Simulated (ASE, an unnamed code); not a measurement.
**What do other settings change for twisted 1T-ZrS2 monolayer on bilayer, 38.21° (63 atoms)?**

The cell holds 63 atoms: 21 Zr and 42 S. Its edges and angles: a = 9.683 Å, b = 9.683 Å, c = 27.090 Å, α = 90.0°, β = 90.0°, γ = 120.0°. It derives from ZrS2 (1T-ZrS2). 1T-ZrS2 (a = 3.66 Å) under 1T-ZrS2 (a = 3.66 Å), monolayer on bilayer, commensurate cell of 7 unit cells a layer, twist 38.21 deg; facing planes 3.11, 3.22 Å apart; 12 Å of vacuum; layers as built, displaced by a Gaussian of 0.01 Å. Regions: layer 1, 21 atoms (7 Zr and 14 S); layer 2, 21 atoms (7 Zr and 14 S); layer 3, 21 atoms (7 Zr and 14 S). Vacuum lies along c.

Geometry: as built.

Reference run: Kohn-Sham DFT, PBE+D4, PAW (set soft_2), plane waves (unnamed code), cutoff 420 eV, Γ point, fermi-dirac smearing of 0.025 eV.

* r.m.s. force component: 0.1015 eV/Å
* gap (highest filled to lowest empty level): 1.603 eV
* SCF cycles: 9
* time: 5 s on 8 threads of AMD EPYC 9R45, shared host

In doubt: a hybrid run on one k-point (in some of the runs), which bears on gaps, levels and energies.

Q: Estimate how much each variant changes the results, and its time and memory.
- support functions high
- cutoff 350 eV
- k-mesh 2×2×1
- functional PBE0+D4
- functional HSE06+D4
- isolated slab (cell lengthened by the program)
- scf.lower_state_search = "light"

Each row is set against the plane-wave reference (Kohn-Sham DFT, PBE+D4, PAW (set soft_2), plane waves; r.m.s. force component 0.102 eV/Å). Energies are set beside the reference only for runs with its functional, potentials and electron count. Times are for 8 threads of AMD EPYC 9R45, shared host. The reference's time includes ELF and grids, which some other runs skip.

```csv
run,"Δ force, r.m.s. (meV/Å)",share of r.m.s. force (%),Δ energy (meV/atom),Δ gap (eV),cycles,time,host memory (GiB)
reference,-,-,-,-,9,5 s,2.5
support functions high,0.286,0.282,-0.332,2.0e-4,34,2.5 min,7.0
cutoff 350 eV,1.05,1.04,2.03,-0.0011,9,3.8 s,2.0
k-mesh 2×2×1,32.4,31.9,-4.14,-0.635,10,18 s,13
functional PBE0+D4,111,109,-,1.65,24,52 s,5.4
functional HSE06+D4,110,108,-,0.928,23,50 s,5.4
isolated slab (cell lengthened by the program),0.259,0.255,0.418,0.0015,10,13 s,4.6
scf.lower_state_search = "light",0,4.0e-4,0,0,9,4.5 s,2.5
```

Scf.lower_state_search = "light" had no effect here: forces stay within 0.002 meV/Å and the energy within 0.002 meV/atom. Among numerical settings that move the forces the force difference runs from 0.29 meV/Å (support functions high) to 32 meV/Å (k-mesh 2×2×1). The tighter setting k-mesh 2×2×1 moves forces by 32 %, so the reference isn't converged in that respect. At 63 atoms the run with support functions high takes roughly 30 times the time of plane waves (whose run also made extra analyses, so the like-for-like ratio is larger), in 34 SCF cycles against 9. Differences between support functions and plane waves include what basis error the plane-wave run still has. The gap changes by +1.65 eV with PBE0 (besides, the parameters of the dispersion term change with the functional). 

[Logs are printed without paths, hosts, clocks, repeated set-up lines and the standing remarks that a program may print on its own settings, such as how far it seeks lower states.]

[Hosts, paths, dates, database ids (printed as entryN), source tags and the programs' standing remarks are cut or masked in the printed files.]
